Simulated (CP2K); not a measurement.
# Near-edge X-ray absorption of thiirane by TDDFT, part 3 of 3

Wanted: line positions and strengths at the S L₂,₃ and C K edges of thiirane.

CP2K 2026.2; core excitations of thiirane by linear-response TDDFT with core-valence separation.

So far. Step 8 (Another functional, C K edge): Against PBEh(45%) in aug-cc-pVTZ, the leading line moves by -13.41 eV, to 269.46 eV; the strength of C1's goes from 0.0500 to 0.0100, so the two may not be the same state. The next line of C1 over the strength cut lies 0.39 eV higher, against 1.95. Step 9 (GW2X on another functional, S L₂,₃ edge): The lowest line over the strength cut lies at 165.53 eV, against 162.01 eV (PBEh(45%), aug-cc-pVTZ).

## 10. Another basis, C K edge

Level of this step: core excitations by linear-response TDDFT with core-valence separation, all-electron GAPW, PBEh(45%) (CP2K).

Changed: basis from aug-cc-pVTZ to pc-2.

File run.inp:

```
&GLOBAL
  PROJECT mol
  RUN_TYPE ENERGY
  PRINT_LEVEL LOW
&END GLOBAL
&FORCE_EVAL
  &DFT
    BASIS_SET_FILE_NAME EMSL_BASIS_SETS
    POTENTIAL_FILE_NAME POTENTIAL
    AUTO_BASIS RI_XAS MEDIUM
    CHARGE 0
    &MGRID
      CUTOFF 300
      REL_CUTOFF 50
      NGRIDS 5
    &END MGRID
    &QS
      METHOD GAPW
    &END QS
    &POISSON
      PERIODIC NONE
      PSOLVER WAVELET
    &END POISSON
    &SCF
      SCF_GUESS ATOMIC
      EPS_SCF 1.0E-07
      MAX_SCF 60
    &END SCF
    &XC
      &XC_FUNCTIONAL
        &HYB_GGA_XC_PBEH
          _BETA 0.45
        &END HYB_GGA_XC_PBEH
      &END XC_FUNCTIONAL
      &HF
        FRACTION 0.45
        &MEMORY
          MAX_MEMORY 3000
        &END MEMORY
      &END HF
    &END XC
    &XAS_TDP
      &DONOR_STATES
        DEFINE_EXCITED BY_INDEX
        ATOM_LIST 1
        STATE_TYPES 1s
        N_SEARCH 7
        LOCALIZE
      &END DONOR_STATES
      TAMM_DANCOFF T
      N_EXCITED 30
      GRID C 150 200
      &KERNEL
        RI_REGION 3
        &XC_FUNCTIONAL
          &HYB_GGA_XC_PBEH
            _BETA 0.45
          &END HYB_GGA_XC_PBEH
        &END XC_FUNCTIONAL
        &EXACT_EXCHANGE
          FRACTION 0.45
        &END EXACT_EXCHANGE
      &END KERNEL
    &END XAS_TDP
    &LOCALIZE
    &END LOCALIZE
  &END DFT
  &SUBSYS
    &CELL
      ABC 11 11 11
      PERIODIC NONE
    &END CELL
    &TOPOLOGY
      &CENTER_COORDINATES
      &END CENTER_COORDINATES
    &END TOPOLOGY
    &COORD
      C     0.744463   -0.068392   -0.037361
      C    -0.744520   -0.042173   -0.067834
      S    -0.003549    1.146773    1.094734
      H     1.234354   -0.915281    0.444315
      H     1.283370    0.354729   -0.885903
      H    -1.232278    0.397378   -0.938758
      H    -1.281841   -0.873034    0.390807
    &END COORD
    &KIND C
      BASIS_SET pc-2
      POTENTIAL ALL
    &END KIND
    &KIND S
      BASIS_SET pc-2
      POTENTIAL ALL
    &END KIND
    &KIND H
      BASIS_SET pc-2
      POTENTIAL ALL
    &END KIND
  &END SUBSYS
&END FORCE_EVAL
```

Launch:

```bash
> OMP_NUM_THREADS=2 cp2k.psmp -i run.inp -o run.out
```

Numbers of over 12 decimals in the logs are rounded to 6 here.

What it wrote:

```text
 [... SCF ...]
 Total energy:                                              -476.635851
 [...]
  # Start of calculations for donor state of type 1s for atom   1 of kind C
    The following localized MO(s) have been associated with the donor state(s)
    based on the overlap with the components of a minimal STO basis:
                                             Spin   MO index     overlap(sum)
                                                1          2          0.99836
    The next best overlap for spin 1 is 0.00000 for MO with index    1
    Mulliken population analysis retricted to the associated MO(s) yields:
                                                  Spin  MO index     charge
                                                     1         2      0.999
    Calculations done:
    First singlet XAS excitation energy (eV):                282.816451
  !===========================================================================!
  !     End of TDDFPT driven X-rays absorption spectroscopy calculations      !
  !===========================================================================!
 ENERGY| Total FORCE_EVAL ( QS ) energy [hartree]           -476.635851
```

Wall time 36 s (2 threads of Arm Neoverse V1, shared host); peak memory 1.4 GiB.

Against PBEh(45%) in aug-cc-pVTZ, the leading line moves by -0.05 eV, to 282.82 eV. The next line of C1 over the strength cut lies 2.25 eV higher, against 1.95.

```csv
atom,energy (eV),states,"strength, one atom"
"C1 (bonded to C, S and 2 H), 2 alike",282.82,1,0.0506
,285.07,1,0.0067
,285.37,1,0.0276
,285.51,1,0.0075
```

## 11. Another basis, S L₂,₃ edge

Changed: basis from aug-cc-pVTZ to aug-pc-1.

File run.inp:

```
&GLOBAL
  PROJECT mol
  RUN_TYPE ENERGY
  PRINT_LEVEL LOW
&END GLOBAL
&FORCE_EVAL
  &DFT
    BASIS_SET_FILE_NAME EMSL_BASIS_SETS
    POTENTIAL_FILE_NAME POTENTIAL
    AUTO_BASIS RI_XAS MEDIUM
    CHARGE 0
    &MGRID
      CUTOFF 300
      REL_CUTOFF 50
      NGRIDS 5
    &END MGRID
    &QS
      METHOD GAPW
    &END QS
    &POISSON
      PERIODIC NONE
      PSOLVER WAVELET
    &END POISSON
    &SCF
      SCF_GUESS ATOMIC
      EPS_SCF 1.0E-07
      MAX_SCF 60
    &END SCF
    &RELATIVISTIC
      METHOD ZORA
      ZORA_TYPE MP
      TRANSFORMATION ATOM
    &END RELATIVISTIC
    &XC
      &XC_FUNCTIONAL
        &HYB_GGA_XC_PBEH
          _BETA 0.45
        &END HYB_GGA_XC_PBEH
      &END XC_FUNCTIONAL
      &HF
        FRACTION 0.45
        &MEMORY
          MAX_MEMORY 3000
        &END MEMORY
      &END HF
    &END XC
    &XAS_TDP
      &DONOR_STATES
        DEFINE_EXCITED BY_INDEX
        ATOM_LIST 3
        STATE_TYPES 2p
        N_SEARCH 7
        LOCALIZE
      &END DONOR_STATES
      TAMM_DANCOFF T
      N_EXCITED 16
      EXCITATIONS RCS_SINGLET
      EXCITATIONS RCS_TRIPLET
      SOC
      GRID S 150 200
      &KERNEL
        RI_REGION 3
        &XC_FUNCTIONAL
          &HYB_GGA_XC_PBEH
            _BETA 0.45
          &END HYB_GGA_XC_PBEH
        &END XC_FUNCTIONAL
        &EXACT_EXCHANGE
          FRACTION 0.45
        &END EXACT_EXCHANGE
      &END KERNEL
    &END XAS_TDP
    &LOCALIZE
    &END LOCALIZE
  &END DFT
  &SUBSYS
    &CELL
      ABC 11 11 11
      PERIODIC NONE
    &END CELL
    &TOPOLOGY
      &CENTER_COORDINATES
      &END CENTER_COORDINATES
    &END TOPOLOGY
    &COORD
      C     0.744463   -0.068392   -0.037361
      C    -0.744520   -0.042173   -0.067834
      S    -0.003549    1.146773    1.094734
      H     1.234354   -0.915281    0.444315
      H     1.283370    0.354729   -0.885903
      H    -1.232278    0.397378   -0.938758
      H    -1.281841   -0.873034    0.390807
    &END COORD
    &KIND C
      BASIS_SET aug-pc-1
      POTENTIAL ALL
    &END KIND
    &KIND S
      BASIS_SET aug-pc-1
      POTENTIAL ALL
    &END KIND
    &KIND H
      BASIS_SET aug-pc-1
      POTENTIAL ALL
    &END KIND
  &END SUBSYS
&END FORCE_EVAL
```

What it wrote:

```text
 [... SCF ...]
 Total energy:                                              -478.166521
 [...]
  # Start of calculations for donor state of type 2p for atom   3 of kind S
    The following localized MO(s) have been associated with the donor state(s)
    based on the overlap with the components of a minimal STO basis:
                                             Spin   MO index     overlap(sum)
                                                1          5          1.43482
[...]
1         7      1.000
    Calculations done:
    First singlet XAS excitation energy (eV):                162.724016
    First triplet XAS excitation energy (eV):                162.546198
    First SOC XAS excitation energy (eV):                    162.183912
  !===========================================================================!
  !     End of TDDFPT driven X-rays absorption spectroscopy calculations      !
  !===========================================================================!
 ENERGY| Total FORCE_EVAL ( QS ) energy [hartree]           -478.166521
```

The job ended after 31 s (2 threads; peak memory 1.2 GiB; 53 s of CPU time).

The lowest line over the strength cut lies at 162.42 eV, against 162.01 eV (PBEh(45%), aug-cc-pVTZ).

```csv
atom,energy (eV),states,"strength, one atom"
S3 (bonded to 2 C),162.42,1,0.0015
,162.61,1,0.0016
,163.34,1,0.0060
,163.39,1,0.0019
```

## 12. The S L₂,₃ edge level by level

```csv
level,exact exchange (%),S3 (eV)
PBE0,25,158.5
PBEh(45%),45,162.1
PBE0 + GW2X,25,165.6
PBEh(45%) + GW2X,45,164.0
```

First maxima of the broadened partial spectra.

## 13. The C K edge level by level

```csv
level,exact exchange (%),C1 (eV)
PBE,0,269.46
PBEh(45%),45,282.87
PBEh(45%) + GW2X,45,287.35
```

Leading lines.

## 14. What came out

```json
{"C 1s ionisation energy, PBEh(45%) + GW2X": "C1 291.45 eV", "S L₂,₃ edge, leading lines, PBEh(45%) + GW2X": "S3 165.26 eV", "C K edge, leading lines, PBEh(45%) + GW2X": "C1 287.35 eV"}
```

In words: At the C K edge the leading line of C1 moves from 269.5 eV (PBE) to 282.9 eV (PBEh(45%)); with GW2X it lies at 287.4 eV (PBEh(45%)). Lines are vertical, at one geometry, with no vibrational structure. GW2X ionisation energies and lines can be off by 1 to 2 eV either way, and a good line position may hide errors that cancel. Rydberg lines, and the discretised continuum above threshold, depend on the basis and the box.

[Banner, clock and machine lines of the logs are left out without a mark of their own.]

[Logs are printed without paths, hosts, clocks, repeated set-up lines and the standing remarks that a program may print on its own settings, such as how far it seeks lower states.]

[Hosts, paths, dates, database ids (printed as entryN), source tags and the programs' standing remarks are cut or masked in the printed files.]
